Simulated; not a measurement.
## Se on W(110): change of the work function

Aim: the work function of W(110) at several coverages of Se (hollow site), and the dipole that each adsorbate carries.

Method: plane-wave DFT, PBE, built-in PAW.

## (1) Set-up

The cell holds 4 atoms: 4 W. Its edges and angles: a = 2.737 Å, b = 2.737 Å, c = 24.703 Å, α = 90.0°, β = 90.0°, γ = 70.5°. Vacuum lies along c.

## (2) The clean slab

The bare slab comes first, as the zero from which every change is counted. The two lowest layers are held at bulk places and the upper ones relax. The dipole correction removes the false field that a one-sided slab makes across the periodic vacuum, so each face gets a flat vacuum level of its own.

The input, input.yaml:

```yaml
crystal:
  lattice:
    - [2.2344574285, -1.58, 0.0]
    - [2.2344574285, 1.58, 0.0]
    - [0.0, 0.0, 24.7033722856]
  atoms:
    - { symbol: W, position: [0.0, 0.0, 0.3643227287] }
    - { symbol: W, position: [0.5, 0.5, 0.4547742429] }
    - { symbol: W, position: [0.0, 0.0, 0.5452257571] }
    - { symbol: W, position: [0.5, 0.5, 0.6356772713] }
kpoints:
  mp_grid: { grid: [12, 12, 1] }
hamiltonian:
  xc: pbe
scf:
  occupations: { method: fermi_dirac, width: 0.1 }
  convergence: { dr2_threshold: 1.0e-08 }
efield:
  axis: 3
  dipole_correction: true
  ramp_position: 0.97
  ramp_width: 0.06
relax:
  f_tol: 0.02
  max_steps: 60
  constraints: [{ sites: [0, 1] }]
output:
  write_potential: true
  write_density: true
  volumetric_format: npy
```

On the command line:

```sh
$ dft run input.yaml --threads 4 --pin off --max-ram 6144MiB --backend cpu --events-out ev --progress --plain --runs-dir out
```

Numbers of over 12 decimals in the logs are rounded to 6 here.

Output:

```text
Engine: dft, aarch64-unknown-linux-gnu
Pseudopotentials: kind: paw
Pseudopotential: W, paw, valence charge 14, recommended cutoff 420 eV (normal), W.paw
Functional definition: PBE
  parameter kappa = 0.804
  parameter beta = 0.066725
  exchange = pbe_x(kappa = kappa, mu = beta*pi^2/3)
  correlation = pbe_c(beta = beta)
Crystal: 4 atoms, lattice volume = 174.428 Å³
Basis set: ecut = 420 eV, 3461 PW (Γ), exchange–correlation on 40×40×360 points (8 copies of the dense FFT grid, shifted against one another)
Bands: 34, of which v1, the nominal top of the filled ones, is band 28 counted from 1 (27 counted from 0)
Symmetry: 4 space group operations
k-points: 43 of 144
Non-local potential: W, projectors of the file, l = 0: 3, l = 1: 2, l = 2: 2, l = 3: 1
PAW form: soft (Blöchl's): semilocal exchange-correlation on the pseudo side does not see the compensation charge
PAW one-centre angular grid: W, 590 points (default); XC on 64 Gauss nodes
Initial density: superposition of atomic densities (neutral atoms: chi_scale 0, normalization atom), corrected by the library's trained network
Initial wavefunctions: pseudopotential atomic-orbital guess
Functional: x = pbe(κ = 0.804, μ = 0.219515), c = pbe(β = 0.066725)
SCF iter   1: F=—  HF=-41536.547941 eV  |F-HF|=—  |Δ(HF+E_count)|=         —  Δρ=9.69e-3  dr2=1.99e0  ethr=1.77e-3  p=0.000 e·Å  D=4.83e-14 V/Å  ΔV_dip=-0.00 eV  dr2_dipole=2.75e-7  V_vac-E_F(+/−)=5.06/5.06 eV  ⟨swp⟩=7.9  Hψ=15776  notcnv=0  defer=16
efield: sawtooth ramp at fractional position 0.9700 (set: `efield.ramp_position`, or a place that a band, a saddle search or an elastic batch's reference lends), width 0.0600; the density the first Hamiltonian is built on has a dipole p = 0.000 e·Å; the dipole correction subtracts the counter field D = 4.83e-14 V/Å, which shifts the + side's vacuum level by -0.00 eV against the − side's; the planar-averaged density in the ramp window peaks in size at 1.1e-5 e/Å³
automatic band count: the SCF goes on with 40 bands, as 34 were too few: the levels above may hold too much charge
preconditioner: auto → LDOS  [metal: Δε(μ)=0.044 eV  Ē_g=6.098 eV  σ=0.100 eV  W_gap=0.11  n_scr=16 (ndim 8)  ℏωp=13.8 eV  f_vac=0.562  D(μ)=3.18/eV (n_scr^D=14)  β→1.0]
SCF iter   2: F=—  HF=-41536.463454 eV  |F-HF|=—  |Δ(HF+E_count)|=   8.45e-2  Δρ=3.80e-3  dr2=1.53e-1  ethr=1.77e-3  p=-0.000 e·Å  D=-1.41e-5 V/Å  ΔV_dip=0.00 eV  dr2_dipole=9.40e-8  V_vac-E_F(+/−)=4.91/4.91 eV  ⟨swp⟩=2.0  Hψ=2409  notcnv=0  defer=46
SCF iter   3: F=—  HF=-41536.454051 eV  |F-HF|=—  |Δ(HF+E_count)|=   9.40e-3  Δρ=7.33e-4  dr2=4.77e-3  ethr=2.73e-4  p=-0.000 e·Å  D=-5.84e-6 V/Å  ΔV_dip=0.00 eV  dr2_dipole=2.39e-8  V_vac-E_F(+/−)=4.90/4.90 eV  ⟨swp⟩=1.9  Hψ=2195  notcnv=0  defer=48
SCF iter   4: F=—  HF=-41536.453645 eV  |F-HF|=—  |Δ(HF+E_count)|=   4.05e-4  Δρ=2.26e-4  dr2=2.83e-4  ethr=8.51e-6  p=-0.000 e·Å  D=-2.80e-6 V/Å  ΔV_dip=0.00 eV  dr2_dipole=3.72e-9  V_vac-E_F(+/−)=4.90/4.90 eV  ⟨swp⟩=2.2  Hψ=2210  notcnv=0  defer=48
SCF iter   5: F=—  HF=-41536.453613 eV  |F-HF|=—  |Δ(HF+E_count)|=   3.19e-5  Δρ=8.21e-5  dr2=9.88e-6  ethr=5.05e-7  p=-0.000 e·Å  D=-1.59e-6 V/Å  ΔV_dip=0.00 eV  dr2_dipole=4.22e-10  V_vac-E_F(+/−)=4.90/4.90 eV  ⟨swp⟩=2.8  Hψ=2489  notcnv=0  defer=48
SCF iter   6: F=—  HF=-41536.453677 eV  |F-HF|=—  |Δ(HF+E_count)|=   6.37e-5  Δρ=1.85e-5  dr2=1.78e-6  ethr=1.76e-8  p=-0.000 e·Å  D=-3.90e-7 V/Å  ΔV_dip=0.00 eV  dr2_dipole=1.89e-13  V_vac-E_F(+/−)=4.90/4.90 eV  ⟨swp⟩=3.0  Hψ=2817  notcnv=0  defer=46
SCF iter   7: F=—  HF=-41536.453677 eV  |F-HF|=—  |Δ(HF+E_count)|=   1.78e-7  Δρ=5.89e-6  dr2=9.96e-8  ethr=3.18e-9  p=-0.000 e·Å  D=-1.01e-7 V/Å  ΔV_dip=0.00 eV  dr2_dipole=4.45e-13  V_vac-E_F(+/−)=4.90/4.90 eV  ⟨swp⟩=2.1  Hψ=2209  notcnv=0  defer=46
SCF iter   8: F=—  HF=-41536.453677 eV  |F-HF|=—  |Δ(HF+E_count)|=   1.72e-7  Δρ=2.08e-6  dr2=1.13e-8  ethr=1.79e-11  p=-0.000 e·Å  D=-4.92e-8 V/Å  ΔV_dip=0.00 eV  dr2_dipole=1.60e-13  V_vac-E_F(+/−)=4.90/4.90 eV  ⟨swp⟩=12.3  Hψ=12544  notcnv=0
SCF iter   9: F=-41536.453677 eV  HF=-41536.453677 eV  |F-HF|=3.00e-9  |Δ(HF+E_count)|=   2.46e-9  Δρ=6.34e-7  dr2=1.01e-9  ethr=1.79e-11  p=-0.000 e·Å  D=-1.29e-8 V/Å  ΔV_dip=0.00 eV  dr2_dipole=2.00e-15  V_vac-E_F(+/−)=4.90/4.90 eV  ⟨swp⟩=10.8  Hψ=10717  notcnv=0
SCF 1 converged in 9 iterations: F = -41536.453677 eV  dr2 = 1.01e-9
  greatest PAW one-centre occupation: 1.000 electrons in one spin orbital (limit 2), on the W atom at site 0 (counted from 0), in its partial waves of l = 0
relax step   1: F+E_penalty+E_count = -41536.45367728 eV  Δ(F+E_penalty+E_count) = +0.000e0 eV  max|allowed force component| = 6.535e-1 eV/Å  Δτ_max = 0.0000 Å  (9 SCF iters, accepted)
Bands: 40, of which v1, the nominal top of the filled ones, is band 28 counted from 1 (27 counted from 0)
Initial density: handed on by an earlier stage of this run
Initial wavefunctions: those handed on with the density
iter 1 solved again at ethr=9.58e-4 eV; its pass at ethr=3.10e-3 eV (dr2=5.36e-1 eV) is discarded
SCF iter   1: F=—  HF=-41536.451066 eV  |F-HF|=—  |Δ(HF+E_count)|=         —  Δρ=7.55e-3  dr2=5.51e-1  ethr=9.58e-4  p=-0.000 e·Å  D=-4.95e-7 V/Å  ΔV_dip=0.00 eV  dr2_dipole=8.25e-2  V_vac-E_F(+/−)=4.92/4.92 eV  ⟨swp⟩=1.6  Hψ=6453  notcnv=0  defer=49
efield: sawtooth ramp at fractional position 0.9700 (set: `efield.ramp_position`, or a place that a band, a saddle search or an elastic batch's reference lends), width 0.0600; the density the first Hamiltonian is built on has a dipole p = -0.000 e·Å; the dipole correction subtracts the counter field D = -4.95e-7 V/Å, which shifts the + side's vacuum level by +0.00 eV against the − side's; the planar-averaged density in the ramp window peaks in size at 4.2e-6 e/Å³
preconditioner: auto → LDOS  [metal: Δε(μ)=0.008 eV  Ē_g=6.108 eV  σ=0.100 eV  W_gap=0.02  n_scr=16 (ndim 8)  ℏωp=13.8 eV  f_vac=0.561  D(μ)=3.03/eV (n_scr^D=12)  β→1.0]
SCF iter   2: F=—  HF=-41536.439070 eV  |F-HF|=—  |Δ(HF+E_count)|=   1.20e-2  Δρ=5.12e-3  dr2=1.98e-1  ethr=9.58e-4  p=0.007 e·Å  D=7.37e-3 V/Å  ΔV_dip=-0.18 eV  dr2_dipole=2.51e-3  V_vac-E_F(+/−)=4.72/4.90 eV  ⟨swp⟩=2.7  Hψ=2768  notcnv=0  defer=49
SCF iter   3: F=—  HF=-41536.411545 eV  |F-HF|=—  |Δ(HF+E_count)|=   2.75e-2  Δρ=1.14e-3  dr2=8.39e-3  ethr=3.53e-4  p=0.005 e·Å  D=5.11e-3 V/Å  ΔV_dip=-0.13 eV  dr2_dipole=6.86e-5  V_vac-E_F(+/−)=4.79/4.91 eV  ⟨swp⟩=2.4  Hψ=2949  notcnv=0  defer=49
[...]
SCF iter   4: F=—  HF=-41536.466251 eV  |F-HF|=—  |Δ(HF+E_count)|=   1.02e-3  Δρ=1.79e-4  dr2=1.18e-4  ethr=9.14e-6  p=0.004 e·Å  D=3.68e-3 V/Å  ΔV_dip=-0.09 eV  dr2_dipole=5.75e-7  V_vac-E_F(+/−)=4.81/4.90 eV  ⟨swp⟩=2.5  Hψ=2483  notcnv=0  defer=49
SCF iter   5: F=—  HF=-41536.466259 eV  |F-HF|=—  |Δ(HF+E_count)|=   8.38e-6  Δρ=5.43e-5  dr2=8.97e-6  ethr=2.11e-7  p=0.003 e·Å  D=3.19e-3 V/Å  ΔV_dip=-0.08 eV  dr2_dipole=8.65e-7  V_vac-E_F(+/−)=4.82/4.90 eV  ⟨swp⟩=2.2  Hψ=2723  notcnv=0  defer=49
SCF iter   6: F=—  HF=-41536.466316 eV  |F-HF|=—  |Δ(HF+E_count)|=   5.67e-5  Δρ=1.68e-5  dr2=2.41e-6  ethr=1.60e-8  p=0.003 e·Å  D=2.93e-3 V/Å  ΔV_dip=-0.07 eV  dr2_dipole=2.51e-8  V_vac-E_F(+/−)=4.83/4.90 eV  ⟨swp⟩=2.8  Hψ=3011  notcnv=0  defer=49
SCF iter   7: F=—  HF=-41536.466316 eV  |F-HF|=—  |Δ(HF+E_count)|=   9.86e-8  Δρ=6.68e-6  dr2=1.22e-7  ethr=4.30e-9  p=0.003 e·Å  D=2.81e-3 V/Å  ΔV_dip=-0.07 eV  dr2_dipole=1.62e-9  V_vac-E_F(+/−)=4.83/4.90 eV  ⟨swp⟩=2.0  Hψ=2145  notcnv=0  defer=49
SCF iter   8: F=—  HF=-41536.466316 eV  |F-HF|=—  |Δ(HF+E_count)|=   1.35e-7  Δρ=2.67e-6  dr2=2.97e-8  ethr=2.18e-10  p=0.003 e·Å  D=2.77e-3 V/Å  ΔV_dip=-0.07 eV  dr2_dipole=8.21e-10  V_vac-E_F(+/−)=4.83/4.90 eV  ⟨swp⟩=3.0  Hψ=3074  notcnv=0  defer=49
SCF iter   9: F=-41536.466316 eV  HF=-41536.466316 eV  |F-HF|=3.78e-9  |Δ(HF+E_count)|=   1.99e-8  Δρ=7.34e-7  dr2=1.32e-9  ethr=1.79e-11  p=0.003 e·Å  D=2.76e-3 V/Å  ΔV_dip=-0.07 eV  dr2_dipole=4.87e-13  V_vac-E_F(+/−)=4.83/4.90 eV  ⟨swp⟩=11.2  Hψ=11212  notcnv=0
SCF 3 converged in 9 iterations: F = -41536.466316 eV  dr2 = 1.32e-9
relax step   3: F+E_penalty+E_count = -41536.46631625 eV  Δ(F+E_penalty+E_count) = -1.264e-2 eV  max|allowed force component| = 9.000e-2 eV/Å  Δτ_max = 0.0345 Å  (9 SCF iters, accepted)
SCF iter   1: F=—  HF=-41536.467007 eV  |F-HF|=—  |Δ(HF+E_count)|=         —  Δρ=7.95e-4  dr2=4.51e-3  ethr=1.73e-4  p=0.003 e·Å  D=2.76e-3 V/Å  ΔV_dip=-0.07 eV  dr2_dipole=5.29e-4  V_vac-E_F(+/−)=4.83/4.90 eV  ⟨swp⟩=2.1  Hψ=2956  notcnv=0  defer=49
efield: sawtooth ramp at fractional position 0.9700 (set: `efield.ramp_position`, or a place that a band, a saddle search or an elastic batch's reference lends), width 0.0600; the density the first Hamiltonian is built on has a dipole p = 0.003 e·Å; the dipole correction subtracts the counter field D = 2.76e-3 V/Å, which shifts the + side's vacuum level by -0.07 eV against the − side's; the planar-averaged density in the ramp window peaks in size at 2.5e-6 e/Å³
preconditioner: auto → LDOS  [metal: Δε(μ)=0.042 eV  Ē_g=6.069 eV  σ=0.100 eV  W_gap=0.10  n_scr=16 (ndim 8)  ℏωp=13.8 eV  f_vac=0.561  D(μ)=3.08/eV (n_scr^D=14)  β→1.0]
SCF iter   2: F=—  HF=-41536.466780 eV  |F-HF|=—  |Δ(HF+E_count)|=   2.28e-4  Δρ=3.58e-4  dr2=1.22e-3  ethr=8.05e-6  p=0.002 e·Å  D=2.05e-3 V/Å  ΔV_dip=-0.05 eV  dr2_dipole=4.65e-5  V_vac-E_F(+/−)=4.85/4.90 eV  ⟨swp⟩=2.0  Hψ=2582  notcnv=0  defer=49
SCF iter   3: F=—  HF=-41536.466694 eV  |F-HF|=—  |Δ(HF+E_count)|=   8.63e-5  Δρ=1.37e-4  dr2=1.44e-4  ethr=2.17e-6  p=0.002 e·Å  D=2.31e-3 V/Å  ΔV_dip=-0.06 eV  dr2_dipole=1.26e-5  V_vac-E_F(+/−)=4.84/4.90 eV  ⟨swp⟩=2.0  Hψ=2277  notcnv=0  defer=49
SCF iter   4: F=—  HF=-41536.466671 eV  |F-HF|=—  |Δ(HF+E_count)|=   2.26e-5  Δρ=3.26e-5  dr2=6.82e-6  ethr=2.57e-7  p=0.002 e·Å  D=2.20e-3 V/Å  ΔV_dip=-0.05 eV  dr2_dipole=8.21e-7  V_vac-E_F(+/−)=4.84/4.90 eV  ⟨swp⟩=3.4  Hψ=3097  notcnv=0  defer=49
SCF iter   5: F=—  HF=-41536.466723 eV  |F-HF|=—  |Δ(HF+E_count)|=   5.19e-5  Δρ=1.10e-5  dr2=2.53e-7  ethr=1.22e-8  p=0.002 e·Å  D=2.19e-3 V/Å  ΔV_dip=-0.05 eV  dr2_dipole=5.45e-9  V_vac-E_F(+/−)=4.84/4.90 eV  ⟨swp⟩=2.5  Hψ=2375  notcnv=0  defer=49
SCF iter   6: F=—  HF=-41536.466723 eV  |F-HF|=—  |Δ(HF+E_count)|=   2.64e-7  Δρ=4.53e-6  dr2=3.51e-8  ethr=4.52e-10  p=0.002 e·Å  D=2.20e-3 V/Å  ΔV_dip=-0.05 eV  dr2_dipole=1.76e-10  V_vac-E_F(+/−)=4.84/4.90 eV  ⟨swp⟩=2.8  Hψ=3016  notcnv=0  defer=49
SCF iter   7: F=-41536.466723 eV  HF=-41536.466723 eV  |F-HF|=5.62e-9  |Δ(HF+E_count)|=   7.87e-8  Δρ=1.73e-6  dr2=9.37e-9  ethr=1.79e-11  p=0.002 e·Å  D=2.20e-3 V/Å  ΔV_dip=-0.05 eV  dr2_dipole=1.47e-12  V_vac-E_F(+/−)=4.84/4.90 eV  ⟨swp⟩=11.5  Hψ=11417  notcnv=0
SCF 4 converged in 7 iterations: F = -41536.466723 eV  dr2 = 9.37e-9
relax step   4: F+E_penalty+E_count = -41536.46672319 eV  Δ(F+E_penalty+E_count) = -4.069e-4 eV  max|allowed force component| = 1.129e-2 eV/Å  Δτ_max = 0.0139 Å  (7 SCF iters, accepted)
NSCF: frozen V_eff on 43 k-points
the band table was solved once a step of the walk had ended and its energy, with any forces and stress, was formed, with the checks that follow a solve (9077 applications of the Hamiltonian). They found nothing against the state; the energy, forces and stress were not computed again (output.eigenvalues in the input reference)
WARN: The output density's exchange-correlation potential varies sharply where the density is thin. Do not read a vacuum level from v_tot or v_xc, or from such a field of the output density. On a cell that repeats whose density bears no net charge and no dipole along the vacuum's axis use v_es (v_loc + v_h of the components); under efield.dipole_correction with no amplitude use v_es + v_field, which holds any externa [...]
SCF converged after 7 iterations
Free energy (F): -41536.466723 eV
Harris-Foulkes:  -41536.466723 eV  (|F-HF|=5.62e-9)
Internal energy: -41536.366955 eV  (E = F + TS)
E sigma→0 (E₀):  -41536.416839 eV
Entropy (-TS):   -0.099768 eV (-24.942 meV/atom)
Fermi energy:    5.203880 eV
Dipole field:    D = 0.002197 V/Å  (p = 0.002118 e·Å, saw-weighted, corrected)
Work function:   Φ+ = 4.8447 eV   Φ− = 4.8989 eV
Levels:          The Fermi level and band energies are counted from a zero that moves with the ramp; work functions are not
--- Per-component energies (eV) ---
  E_band       = -1291.057252
  E_kinetic    = 1792.505389
  E_local      = -71121.557986  (includes V_loc(G=0)·N_el)
  E_nonlocal   = 4.576205
  E_hartree    = 34741.224857
  E_xc         = -1063.352008
  E_vxc        = -949.335307  (∫ρ·V_xc dr)
  E_paw        = -34249.938996  (= ΣΔE_a)
  E_vpaw       = -499.704010  (= ΣTr[D̂ρ^β])
  E_aug_tail   = -0.000235  (compensation charges beyond the density's cutoff)
  E_efield     = 0.000002  (sawtooth field / dipole correction)
  E_vefield    = -0.001025  (∫n·V_field dr)
  E_ewald      = 28360.175817
  E_smearing   = -0.099768  (= −TS)
  E_closure    = 0.000000  (closes the sum)
  Σ components = -41536.466723   (vs F -41536.466723, Δ=0.00e0)
--- Forces (eV/Å), atoms counted from 1 ---
  atom   1  W      0.00000000     0.00000000     0.36117719
  atom   2  W      0.00000000    -0.00000000    -0.34159745
  atom   3  W      0.00000000    -0.00000000    -0.00830039
  atom   4  W      0.00000000    -0.00000000    -0.01129452
  max |Σ_I F_I| component: 1.52e-5 eV/Å
--- Band table (eV; the first three rows and the last of 43) ---
  k-point 0: bands = [... 24 lower, 3.7540, 3.7892, 3.9762, 4.5401, 4.8127, 5.7605, 6.0199, 6.9297, ... 8 higher]
  k-point 1: bands = [... 24 lower, 3.5720, 3.7614, 4.1231, 4.4811, 4.8136, 5.3411, 6.2452, 6.7515, ... 8 higher]
  k-point 2: bands = [... 24 lower, 3.3977, 3.5331, 3.9616, 4.3822, 4.9156, 5.2947, 6.6226, 6.6532, ... 8 higher]
  k-point 42: bands = [... 24 lower, 3.7933, 5.7375, 5.8442, 6.2645, 6.3571, 6.8712, 7.2505, 8.8378, ... 8 higher]
--- Relaxed structure (4 steps of the walk, 3 accepted, 0 SCFs on fresh bases) ---
  F+E_penalty+E_count = -41536.46672319 eV   max|allowed force component| = 1.129e-2 eV/Å
  atoms:
    - { symbol: W, position: [0.0, 0.0, 0.3643227287] }
    - { symbol: W, position: [0.5, 0.5, 0.4547742429] }
    - { symbol: W, position: [-6.653932873616286e-19, 6.653932873616286e-19, 0.546759] }
    - { symbol: W, position: [0.5, 0.5, 0.635499] }
```

It took 21 s on 4 threads of Arm Neoverse V2, shared host; peak memory 0.65 GiB; 83 s of CPU time.

The steps of the relaxation:

```csv
step,energy less that of the first step (eV),largest force component (eV/Å)
1,0.0000,0.6535
2,0.0440,1.3654
3,-0.0126,0.0900
4,-0.0130,0.0113
```

Relaxation step 2 was tried and not accepted.

The run keeps the 4 symmetry operations that it works with, so distortions that break them were not tested.

The atoms that moved most (Å):

```csv
atom,dx,dy,dz,length
W3,0.000,0.000,0.038,0.038
```

Numbers from this step:

```
energy at zero smearing        : -41536.4168 eV
work function, upper face      : 4.845 eV
work function, lower face      : 4.899 eV
dipole along the normal        : 0.002118 e·Å
step between the vacuum levels : -0.05427 eV
```

Running mean over 2.234 Å of the planar mean; the ramp of the sawtooth is left out. Table of electron's electrostatic potential energy less the Fermi level by z:

```csv
z (Å),electron's electrostatic potential energy less the Fermi level (eV)
3.5,4.90
4.0,4.90
4.5,4.90
5.0,4.89
5.5,4.86
6.0,4.75
6.5,4.41
7.0,3.30
7.5,-0.135
8.0,-5.75
8.5,-10.5
9.0,-12.2
9.5,-12.5
10.0,-12.6
10.5,-12.7
11.0,-12.7
11.5,-12.7
12.0,-12.5
12.5,-12.4
13.0,-12.6
13.5,-12.8
14.0,-13.0
14.5,-13.1
15.0,-12.9
15.5,-12.5
16.0,-11.5
16.5,-7.95
17.0,-2.27
17.5,2.24
18.0,4.06
18.5,4.61
19.0,4.78
19.5,4.82
20.0,4.84
20.5,4.84
21.0,4.84
21.5,4.84
```

The relaxation took 4 steps and lowered the energy by 0.013 eV; the largest force on the free atoms ends at 0.011 eV/Å.

The work function of the upper face is 4.84 eV.

[end of part 1 of 3]

[Logs are printed without paths, hosts, clocks, repeated set-up lines and the standing remarks that a program may print on its own settings, such as how far it seeks lower states.]

[Hosts, paths, dates, database ids (printed as entryN), source tags and the programs' standing remarks are cut or masked in the printed files.]

[Maps of the electrostatic potential energy from the program leave out the sawtooth potential of an applied field or a dipole correction, so their vacuum need not be flat; planar profiles and work functions include it.]
